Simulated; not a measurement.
# TlS (Pm-3m): following an unstable mode

Which phase does TlS (Pm-3m) fall into along its unstable mode, and how much energy does it gain?

Program: an electronic-structure code. Level of theory: DFT PBEsol, scalar-relativistic, plane waves, PAW; PAW set soft_1. Results are calculated unless marked as measured.

## (1) The structure

The structure is cubic, space group Pm-3m (No. 221). Conventional cell: a = 3.513 Å, b = 3.513 Å, c = 3.513 Å, α = 90.00°, β = 90.00°, γ = 90.00°. Nearest to Tl lie 8 S at 3.04 Å. S has 8 Tl at 3.04 Å nearest. Farther neighbours and most contacts between anions are not listed.

Coordinates:

```cif
data_structure
_symmetry_space_group_name_H-M 'Pm-3m'
_symmetry_Int_Tables_number 221
_cell_length_a 3.5134
_cell_length_b 3.5134
_cell_length_c 3.5134
_cell_angle_alpha 90.000
_cell_angle_beta 90.000
_cell_angle_gamma 90.000
_cell_volume 43.37
loop_
_atom_site_label
_atom_site_type_symbol
_atom_site_symmetry_multiplicity
_atom_site_Wyckoff_symbol
_atom_site_fract_x
_atom_site_fract_y
_atom_site_fract_z
_atom_site_occupancy
Tl1 Tl 1 b 0.50000 0.50000 0.50000 1
S1 S 1 a 0.00000 0.00000 0.00000 1
```

## (2) Response at finite wavevector

The cell comes from relaxations at this level that are not shown. Stability and thermal properties need the whole zone. Linear response on a 4×4×4 q mesh gives force constants as far as a supercell of that size would.

Input file input.yaml:

```yaml
crystal:
  lattice:
    - [3.5134324571, 0.0, 0.0]
    - [0.0, 3.5134324571, 0.0]
    - [0.0, 0.0, 3.5134324571]
  atoms:
    - { symbol: Tl, position: [0.5, 0.5, 0.5] }
    - { symbol: S, position: [0.0, 0.0, 0.0] }
kpoints:
  mp_grid: { grid: [12, 12, 12] }
hamiltonian:
  xc: pbesol
  pseudopotentials: { kind: paw, paw: { folder: soft_1 }, xc_functional: pbe }
scf:
  occupations: { method: methfessel_paxton, width: 0.2 }
output:
  eigenvalues: true
phonons:
  method: dfpt
  qmesh: [4, 4, 4]
  temperatures: { t_max: 1000, t_step: 50 }
  qpath:
    path:
      - [[0.0, 0.0, 0.0], [0.0, 0.5, 0.0], [0.5, 0.5, 0.0], [0.0, 0.0, 0.0], [0.5, 0.5, 0.5], [0.0, 0.5, 0.0]]
      - [[0.5, 0.5, 0.5], [0.5, 0.5, 0.0]]
    npoints: 10
```

Launch:

```console
dft run input.yaml --threads 4 --pin off --max-ram 10240MiB --backend cpu --events-out ev --progress --plain --runs-dir out
```

Numbers of over 12 decimals in the logs are rounded to 6 here.

What it wrote:

```text
Engine: dft, aarch64-unknown-linux-gnu
Pseudopotentials: kind: paw
Pseudopotential: Tl, paw, valence charge 13, recommended cutoff 420 eV (normal), soft_1/Tl.paw
Pseudopotential: S, paw, valence charge 6, recommended cutoff 420 eV (normal), soft_1/S.paw
Functional definition: PBEsol
  exchange = pbesol_x
  correlation = pbesol_c
Crystal: 2 atoms, lattice volume = 43.371 Å³
Basis set: ecut = 420 eV, 847 PW (Γ), exchange–correlation on 48×48×48 points (8 copies of the dense FFT grid, shifted against one another)
Bands: 14, of which v1, the nominal top of the filled ones, is band 10 counted from 1 (9 counted from 0)
Symmetry: 48 space group operations
k-points: 84 of 1728
Non-local potential: Tl, projectors of the file, l = 0: 2, l = 1: 2, l = 2: 2, l = 3: 1
Non-local potential: S, projectors of the file, l = 0: 2, l = 1: 2, l = 2: 1
PAW form: soft (Blöchl's): semilocal exchange-correlation on the pseudo side does not see the compensation charge
PAW frozen core: Tl, regenerated for the run's functional, and the local potential with it (the file was generated under x = pbe(κ = 0.804, μ = 0.219515), c = pbe(β = 0.066725))
PAW frozen core: S, regenerated for the run's functional, and the local potential with it (the file was generated under x = pbe(κ = 0.804, μ = 0.219515), c = pbe(β = 0.066725))
PAW one-centre angular grid: Tl, 590 points (default); XC on 64 Gauss nodes
PAW one-centre angular grid: S, 110 points (default); XC on 64 Gauss nodes
Initial density: superposition of atomic densities (chi_scale 0.1, normalization cell, long waves kept (reshape's long-wave potential 0.00 eV rms))
Initial wavefunctions: pseudopotential atomic-orbital guess
Functional: x = pbesol(κ = 0.804, μ = 0.123457), c = pbesol(β = 0.046)
SCF iter   1: F=—  HF=-12182.642587 eV  |F-HF|=—  |Δ(HF+E_count)|=         —  Δρ=1.77e-2  dr2=1.36e-1  ethr=3.10e-3  ⟨swp⟩=6.2  Hψ=7318  notcnv=0
preconditioner: auto → none  [metal: Δε(μ)=0.032 eV  Ē_g=13.782 eV  σ=0.200 eV  W_gap=0.14  n_scr=6 (ndim 8)  ℏωp=24.6 eV  f_vac=0.000  D(μ)=1.16/eV (n_scr^D=6)  sad-step TF]
SCF iter   2: F=—  HF=-12182.615454 eV  |F-HF|=—  |Δ(HF+E_count)|=   2.71e-2  S|Δr|=    0.00e0  Δρ=9.79e-3  dr2=4.67e-2  ethr=7.13e-4  ⟨swp⟩=1.0  Hψ=1848  notcnv=0
SCF iter   3: F=—  HF=-12182.601509 eV  |F-HF|=—  |Δ(HF+E_count)|=   1.39e-2  S|Δr|=    0.00e0  Δρ=1.17e-3  dr2=7.15e-4  ethr=2.46e-4  ⟨swp⟩=2.8  Hψ=1892  notcnv=0
SCF iter   4: F=—  HF=-12182.601391 eV  |F-HF|=—  |Δ(HF+E_count)|=   1.18e-4  S|Δr|=    0.00e0  Δρ=4.11e-4  dr2=4.10e-5  ethr=3.76e-6  ⟨swp⟩=2.0  Hψ=1900  notcnv=0
SCF iter   5: F=—  HF=-12182.601406 eV  |F-HF|=—  |Δ(HF+E_count)|=   1.51e-5  S|Δr|=    0.00e0  Δρ=1.10e-4  dr2=3.00e-6  ethr=2.16e-7  ⟨swp⟩=2.5  Hψ=1902  notcnv=0
SCF iter   6: F=—  HF=-12182.601403 eV  |F-HF|=—  |Δ(HF+E_count)|=   3.15e-6  S|Δr|=    0.00e0  Δρ=1.64e-5  dr2=7.58e-8  ethr=1.58e-8  ⟨swp⟩=2.1  Hψ=1796  notcnv=0
SCF iter   7: F=—  HF=-12182.601405 eV  |F-HF|=—  |Δ(HF+E_count)|=   1.53e-6  S|Δr|=    0.00e0  Δρ=6.85e-7  dr2=1.51e-10  ethr=3.99e-10  ⟨swp⟩=2.0  Hψ=1903  notcnv=0
SCF iter   8: F=-12182.601405 eV  HF=-12182.601405 eV  |F-HF|=0.00e0  |Δ(HF+E_count)|=  1.82e-12  S|Δr|=    0.00e0  Δρ=6.59e-8  dr2=1.00e-12  ethr=1.00e-12  ⟨swp⟩=8.1  Hψ=6827  notcnv=0
SCF 1 converged in 8 iterations: F = -12182.601405 eV  dr2 = 1.00e-12
  greatest PAW one-centre occupation: 0.966 electrons in one spin orbital (limit 2), on the Tl atom at site 0 (counted from 0), in its partial waves of l = 2
phonons: the bands overlap, so this run is a metal and interpolates without the dipole-dipole term. If the crystal is really an insulator or semiconductor, its LO-TO splitting is missing
NSCF: frozen V_eff on 84 k-points
WARN: eigensolver did not converge in 6 slots of this pass, the one above among them; of largest residual over every band (k=81): 1 band(s) unlocked (lowest unlocked band 13, counted from 0; max residual 4.07e-5 eV among the unlocked bands, 4.07e-5 eV over every band); of lowest unlocked band (k=74): band 13
NSCF: frozen V_eff on 196 k-points
DFPT response loops at q = (0, 0, 0) (fractional): preconditioner auto → Kerker (q_TF=auto, 2.378 Å⁻¹) (partly filled bands, converged f_vac=0.000); β = 1.00, the filter's whole step (`scf.mixing.beta` (0.50) is not read by the response loops under this deck's `scf.mixing.preconditioner`; to damp them name `kerker` or `kerker_dos`, under which they read `scf.mixing.beta`, and type it under 1.00, their step now; both keys bind the ground state too); Broyden in place of MSR1
NSCF: frozen V_eff on 1176 k-points
DFPT response loops at q = (0, 0, 0.25) (fractional): mixed as the last ones told, above
NSCF: frozen V_eff on 686 k-points
DFPT response loops at q = (0, 0, -0.5) (fractional): mixed as the last ones told, above
NSCF: frozen V_eff on 2016 k-points
DFPT response loops at q = (0, 0.25, 0.25) (fractional): mixed as the last ones told, above
NSCF: frozen V_eff on 1176 k-points
DFPT response loops at q = (0, 0.25, -0.5) (fractional): mixed as the last ones told, above
NSCF: frozen V_eff on 686 k-points
DFPT response loops at q = (0, -0.5, -0.5) (fractional): mixed as the last ones told, above
NSCF: frozen V_eff on 1872 k-points
DFPT response loops at q = (0.25, 0.25, 0.25) (fractional): mixed as the last ones told, above
NSCF: frozen V_eff on 2016 k-points
DFPT response loops at q = (0.25, 0.25, -0.5) (fractional): mixed as the last ones told, above
NSCF: frozen V_eff on 1176 k-points
DFPT response loops at q = (0.25, -0.5, -0.5) (fractional): mixed as the last ones told, above
NSCF: frozen V_eff on 392 k-points
DFPT response loops at q = (-0.5, -0.5, -0.5) (fractional): mixed as the last ones told, above
SCF converged after 8 iterations
Stability not checked: this state was not tested for a lower state beside it, because cold or Methfessel-Paxton smearing, or corrected tetrahedra, fill the levels in a way that the test cannot read (fill_not_monotonic; see scf.lower_state_search)
Free energy (F): -12182.601405 eV
Harris-Foulkes:  -12182.601405 eV  (|F-HF|=0.00e0)
Internal energy: -12182.602218 eV  (E = F + TS)
E sigma→0 (E₀):  -12182.601608 eV
Entropy (-TS):   0.000813 eV (0.407 meV/atom)
Fermi energy:    9.197378 eV
--- Per-component energies (eV) ---
  E_band       = 28.380646
  E_kinetic    = 371.317977
  E_local      = -872.573108  (includes V_loc(G=0)·N_el)
  E_nonlocal   = 352.952284
  E_hartree    = 316.920543
  E_xc         = -271.240549
  E_vxc        = -204.566553  (∫ρ·V_xc dr)
  E_paw        = -10631.792110  (= ΣΔE_a)
  E_vpaw       = -252.591028  (= ΣTr[D̂ρ^β])
  E_aug_tail   = -0.000044  (compensation charges beyond the density's cutoff)
  E_ewald      = -1448.287492
  E_core_change = 0.100282  (= ΣΔE_core)
  E_smearing   = 0.000813  (= −TS)
  E_closure    = -0.000000  (closes the sum)
  Σ components = -12182.601405   (vs F -12182.601405, Δ=0.00e0)
--- Band table (eV; the first three rows and the last of 84) ---
  k-point 0: bands = [... 6 lower, 5.2662, 8.0136, 8.0136, 8.0136, 15.8472, 15.8472, 18.9243, 18.9243]
  k-point 1: bands = [... 6 lower, 4.9866, 8.0795, 8.0795, 8.1758, 15.8719, 15.9430, 18.6110, 18.6110]
  k-point 2: bands = [... 6 lower, 4.3263, 8.2667, 8.2667, 8.5511, 15.7228, 15.9426, 17.8575, 17.8575]
  k-point 83: bands = [... 6 lower, 7.3113, 7.3113, 7.3113, 7.3192, 10.3331, 10.3331, 10.3331, 25.2644]
--- Phonons (Γ-DFPT): 2 representative perturbations + reference (Σ response iterations 6) ---
  ASR residual: 5.090e-5 → 0.000e0 eV/Å²; symmetrization residual: 6.156e-7 eV/Å²
  ASR residual per site (eV/Å²): 2.67e-5 5.09e-5
  Γ frequencies (cm⁻¹): 0.00 0.00 0.00 56.78 56.78 56.78
--- Phonons (arbitrary-q DFPT): 10 irreducible q on the 4×4×4 mesh ---
  q = [0.0000, 0.0000, 0.0000] (star 1, of the zone-centre solve; hermiticity 3.75e-6, symmetrization 6.38e-11): 0.00 0.00 0.00 56.78 56.78 56.78
  q = [0.0000, 0.0000, 0.2500] (star 6, 4 solved perturbations in 1848 linear systems a pass and spin channel, the states on 588 of 1728 k-point pairs; hermiticity 2.37e-6, symmetrization 3.55e-12): -62.20 -62.20 21.17 21.17 62.94 133.04
  q = [0.0000, 0.0000, -0.5000] (star 3, 4 solved perturbations in 1078 linear systems a pass and spin channel, the states on 343 of 1728 k-point pairs; hermiticity 1.19e-8, symmetrization 8.51e-9): -49.15 -49.15 23.63 23.63 87.89 132.15
  q = [0.0000, 0.2500, 0.2500] (star 12, 4 solved perturbations in 3108 linear systems a pass and spin channel, the states on 1008 of 1728 k-point pairs; hermiticity 1.86e-6, symmetrization 6.87e-13): -107.33 18.29 47.16 65.73 108.30 149.61
  q = [0.0000, 0.2500, -0.5000] (star 12, 6 solved perturbations on 588 of 1728 k-point pairs; hermiticity 1.15e-6, symmetrization 2.72e-8): -106.74 15.99 48.11 77.84 139.62 152.23
  q = [0.0000, -0.5000, -0.5000] (star 3, 4 solved perturbations in 1078 linear systems a pass and spin channel, the states on 343 of 1728 k-point pairs; hermiticity 2.11e-6, symmetrization 1.84e-11): -127.85 -12.71 64.49 64.49 187.64 187.64
  q = [0.2500, 0.2500, 0.2500] (star 8, 2 solved perturbations on 936 of 1728 k-point pairs; hermiticity 7.14e-7, symmetrization 1.72e-12): 50.31 50.31 61.28 103.38 139.92 139.92
  q = [0.2500, 0.2500, -0.5000] (star 12, 4 solved perturbations in 3108 linear systems a pass and spin channel, the states on 1008 of 1728 k-point pairs; hermiticity 3.83e-7, symmetrization 4.98e-9): 45.09 53.85 72.95 121.55 124.07 157.39
  q = [0.2500, -0.5000, -0.5000] (star 6, 4 solved perturbations in 1848 linear systems a pass and spin channel, the states on 588 of 1728 k-point pairs; hermiticity 1.22e-6, symmetrization 1.60e-8): 50.56 67.32 67.32 122.76 174.41 174.41
  q = [-0.5000, -0.5000, -0.5000] (star 1, 2 solved perturbations on 196 of 1728 k-point pairs; hermiticity 8.26e-11, symmetrization 4.13e-11): 70.07 70.07 70.07 173.03 173.03 173.03
  sum rule: each row above includes the acoustic sum rule's correction from the zone centre's row sums; it moved no ω² by more than (0.66 cm⁻¹)²
  mesh force constants: q→R imaginary residual 1.79e-18; ASR residual 5.090e-5 → 0.000e0 eV/Å²; symmetrization residual 2.665e-15 eV/Å²
  interpolated dispersion: 62 rows × 6 modes
  density of states and harmonic sums: on the 20×20×20 q-mesh, interpolated from the force constants of a 4×4×4 supercell (no non-analytic term)
  largest difference from the sums on the solved wave vectors: F 5.06e-2 eV, S 5.98e-5 and C_V 1.80e-5 eV/K
  zero-point energy: 0.027992 eV/cell   skipped modes (ω ≤ 0): 211, of them read as no rigid motion or as one in doubt: 208 (6.900e-1 modes/cell left out, lowest -127.85 cm⁻¹)   left out of the sums: 1.15e-1 of the cell's modes: C_V's classical limit lies that fraction below 3 k_B per atom; for a crystal, a wire or a layer, F and S can be off by more, and a phonons.interpolated_qmesh denser along its periods is the remedy for the sampling
```

Elapsed: 3.1 min, on 4 threads of Arm Neoverse V1, shared host; peak memory 1.5 GiB.

Numbers from this step:

| Quantity | Value |
| --- | --- |
| volume per atom | 21.69 Å³ |
| gap on the k-mesh | 0 eV |
| sum-rule residual before enforcement | 5.09e-5 eV/Å² |
| lowest frequency on the path | -127.8 cm⁻¹ |
| point group | m-3m |
| highest frequency on the path or at a solved wavevector | 187.6 cm⁻¹ |
| highest optical mode at the zone centre (no LO-TO term) | 56.78 cm⁻¹ |
| lowest optical zone-centre mode | 56.78 cm⁻¹ |
| lowest mode on the q mesh (acoustic modes at Γ apart) | -127.8 cm⁻¹ |

Frequencies (cm⁻¹) solved at each irreducible wavevector; negative means imaginary. Frequencies by wavevector, by row:

```csv
q in reciprocal lattice units,star,mode 1,mode 2,mode 3,mode 4,mode 5,mode 6
0 0 0,1,0,0,0,56.8,56.8,56.8
0 0 0.25,6,-62.2,-62.2,21.2,21.2,62.9,133
0 0 -0.5,3,-49.1,-49.1,23.6,23.6,87.9,132.2
0 0.25 0.25,12,-107.3,18.3,47.2,65.7,108.3,149.6
0 0.25 -0.5,12,-106.7,16,48.1,77.8,139.6,152.2
0 -0.5 -0.5,3,-127.8,-12.7,64.5,64.5,187.6,187.6
0.25 0.25 0.25,8,50.3,50.3,61.3,103.4,139.9,139.9
0.25 0.25 -0.5,12,45.1,53.9,73,121.5,124.1,157.4
0.25 -0.5 -0.5,6,50.6,67.3,67.3,122.8,174.4,174.4
-0.5 -0.5 -0.5,1,70.1,70.1,70.1,173,173,173
```

Interpolated from a 4×4×4 q mesh. Phonon branches along the path, in cm⁻¹:

```csv
point,branch 1,branch 2,branch 3,branch 4,branch 5,branch 6
Γ,0,0,0,57,57,57
halfway,-62,-62,21,21,63,133
X,-49,-49,24,24,88,132
halfway,-107,16,48,78,140,152
M,-128,-13,64,64,188,188
halfway,-107,18,47,66,108,150
Γ,0,0,0,57,57,57
halfway,50,50,61,103,140,140
R,70,70,70,173,173,173
halfway,45,54,73,122,124,157
X,-49,-49,24,24,88,132
jump to R,70,70,70,173,173,173
halfway,51,67,67,123,174,174
M,-128,-13,64,64,188,188
```

The phonon branches as a text plot (rows in cm⁻¹):

```
    181 |             ****                                    ***
    168 |           **   ****               ********      ****
    155 |           *     *  *           ***      * **     *
    142 |    **   **                    *          *  **    *
    128 |   *  ***         ** *          **         *   **   *
    115 |          *           *       *            *
    102 |  *                 *       ** *            *
     89 | *    ****           * *                    * ***
     76 |    **    ***         *    *         *********   *
     63 |*  *        ********** ****   *******  ****  *   *******
     50 |*          *      *** * * * ****          ***       *
     36 | **      **          ***   ****             ***      *
     23 |  *********         ***** ****                ***     *
     10 |*          **    ***    * *
     -3 |*            *  *       **                             *
    -16 | *            **
    -29 |  *     *
    -42 |                       *                       *     *
    -56 |      ***                                       *
    -69 |   ***                *
    -82 |         *
    -95 |          *          *                                *
   -108 |                    *
   -121 |           *********                                   *
         Γ      X      M          Γ            R        X|R     M
```

Symmetry leaves 10 wavevectors to solve. The lowest mode among them, the acoustic zeros apart, lies at q = (0, -0.5, -0.5) and is imaginary, 127.8i cm⁻¹, so the energy falls along it.

## (3) The mode frozen in, largest atomic shift 0 Å

The mode followed lies at q = (0, 0.25, 0.25) with frequency 107.3i cm⁻¹, one of the unstable modes though not the softest. At small amplitude the distorted cell has space group no. 51 by a symmetry search on the positions. The undistorted cell that holds it gives the zero of energy on the same k mesh.

System of this step: TlS. Symmetry: Pm-3m, No. 221, cubic system. Conventional cell: a = 3.513 Å, b = 3.513 Å, c = 3.513 Å, α = 90.00°, β = 90.00°, γ = 90.00°. Nearest to Tl lie 8 S at 3.04 Å. Nearest to S lie 8 Tl at 3.04 Å. Farther neighbours and most contacts between anions are not listed.

input.yaml, the sections that differ from step 2:

```yaml
crystal:
  lattice:
    - [3.5134324571, 0.0, 0.0]
    - [0.0, 3.5134324571, -3.5134324571]
    - [0.0, 7.0268649142, 7.0268649142]
  atoms:
    - { symbol: Tl, position: [0.5, 0.0, 0.25] }
    - { symbol: Tl, position: [0.5, 0.5, 0.5] }
    - { symbol: Tl, position: [0.5, 0.0, 0.75] }
    - { symbol: Tl, position: [0.5, 0.5, 0.0] }
    - { symbol: S, position: [0.0, 0.0, 0.5] }
    - { symbol: S, position: [0.0, 0.5, 0.75] }
    - { symbol: S, position: [0.0, 0.0, 0.0] }
    - { symbol: S, position: [0.0, 0.5, 0.25] }
kpoints:
  mp_grid: { grid: [10, 8, 4] }
output:
  forces: true
  stress: true
  eigenvalues: true
# hamiltonian, scf: as in step 2
# phonons: removed
```

What it wrote:

```text
[...]
Crystal: 8 atoms, lattice volume = 173.482 Å³
Basis set: ecut = 420 eV, 3379 PW (Γ), exchange–correlation on 48×72×144 points (8 copies of the dense FFT grid, shifted against one another)
Bands: 46, of which v1, the nominal top of the filled ones, is band 38 counted from 1 (37 counted from 0)
Symmetry: 32 space group operations
[...]
k-points: 90 of 320
[...]
k-point 0: bands = [... 34 lower, 8.0302, 8.8766, 8.8766, 9.2364, 10.1793, 10.1793, 13.4041, 13.4041, ... 4 higher]
  k-point 1: bands = [... 34 lower, 8.4080, 8.5902, 9.0905, 9.2164, 9.2328, 9.9856, 13.5365, 14.4496, ... 4 higher]
  k-point 2: bands = [... 34 lower, 8.3068, 8.3068, 9.2001, 9.2001, 9.2062, 9.2062, 14.2719, 14.2719, ... 4 higher]
  k-point 89: bands = [... 34 lower, 6.9617, 6.9617, 8.8225, 8.8225, 8.8225, 8.8225, 14.1696, 14.1696, ... 4 higher]
[key lines of the parts left out:]
SCF converged after 7 iterations
Free energy (F): -48730.356928 eV
Fermi energy:    9.243242 eV
P = ⅓ Tr σ = 0.0041 GPa (0.041 kbar)
```

Elapsed: 9.8 s, on 4 threads; peak memory 0.79 GiB; 38 s of CPU time.

Numbers from this step:

```
pressure                         : 0.004112 GPa
energy from the undistorted cell : 0 meV/atom
```

The run ends at a pressure of 0.00 GPa.

## (4) The mode frozen in, largest atomic shift 0.45 Å

The atoms are moved along the unstable eigenvector, the largest shift by 0.45 Å, with the cell fixed.

input.yaml, the sections that differ from step 3:

```yaml
crystal:
  lattice:
    - [3.5134324571, 0.0, 0.0]
    - [0.0, 3.5134324571, -3.5134324571]
    - [0.0, 7.0268649142, 7.0268649142]
  atoms:
    - { symbol: Tl, position: [0.5, 0.0, 0.25] }
    - { symbol: Tl, position: [0.5030683105, 0.5, 0.5] }
    - { symbol: Tl, position: [0.5, 0.0, 0.75] }
    - { symbol: Tl, position: [0.4969316895, 0.5, 0.0] }
    - { symbol: S, position: [-0.1280798779, 0.0, 0.5] }
    - { symbol: S, position: [0.0, 0.5, 0.75] }
    - { symbol: S, position: [0.1280798779, 0.0, 0.0] }
    - { symbol: S, position: [0.0, 0.5, 0.25] }
# kpoints, hamiltonian, scf, output: as in step 3
```

What it wrote:

```text
[...]
Crystal: 8 atoms, lattice volume = 173.482 Å³
Basis set: ecut = 420 eV, 3379 PW (Γ), exchange–correlation on 48×72×144 points (8 copies of the dense FFT grid, shifted against one another)
Bands: 46, of which v1, the nominal top of the filled ones, is band 38 counted from 1 (37 counted from 0)
Symmetry: 8 space group operations
[...]
k-points: 90 of 320
[...]
k-point 0: bands = [... 34 lower, 8.2330, 8.9667, 9.0242, 9.0291, 10.3406, 10.3481, 13.3873, 13.4405, ... 4 higher]
  k-point 1: bands = [... 34 lower, 8.2802, 8.8755, 9.0073, 9.1522, 9.2694, 10.2477, 13.6129, 14.3272, ... 4 higher]
  k-point 2: bands = [... 34 lower, 8.3671, 8.3671, 8.9772, 8.9772, 9.5469, 9.5469, 14.2873, 14.2873, ... 4 higher]
  k-point 89: bands = [... 34 lower, 6.9910, 6.9910, 9.0804, 9.0804, 9.1082, 9.1082, 13.8445, 13.8445, ... 4 higher]
[key lines of the parts left out:]
SCF converged after 8 iterations
Free energy (F): -48730.495651 eV
Fermi energy:    9.461132 eV
P = ⅓ Tr σ = 1.3534 GPa (13.534 kbar)
```

It took 11 s on 4 threads; peak memory 0.8 GiB.

Numbers from this step:

| Quantity | Value |
| --- | --- |
| pressure | 1.353 GPa |
| energy from the undistorted cell | -17.70 meV/atom |

The energy, extrapolated to zero smearing, is -17.70 meV/atom against the undistorted cell.

The run ends at a pressure of 1.35 GPa, with forces up to 0.12 eV/Å.

[end of part 1 of 3]

[Logs are printed without paths, hosts, clocks, repeated set-up lines and the standing remarks that a program may print on its own settings, such as how far it seeks lower states.]

[Hosts, paths, dates, database ids (printed as entryN), source tags and the programs' standing remarks are cut or masked in the printed files.]
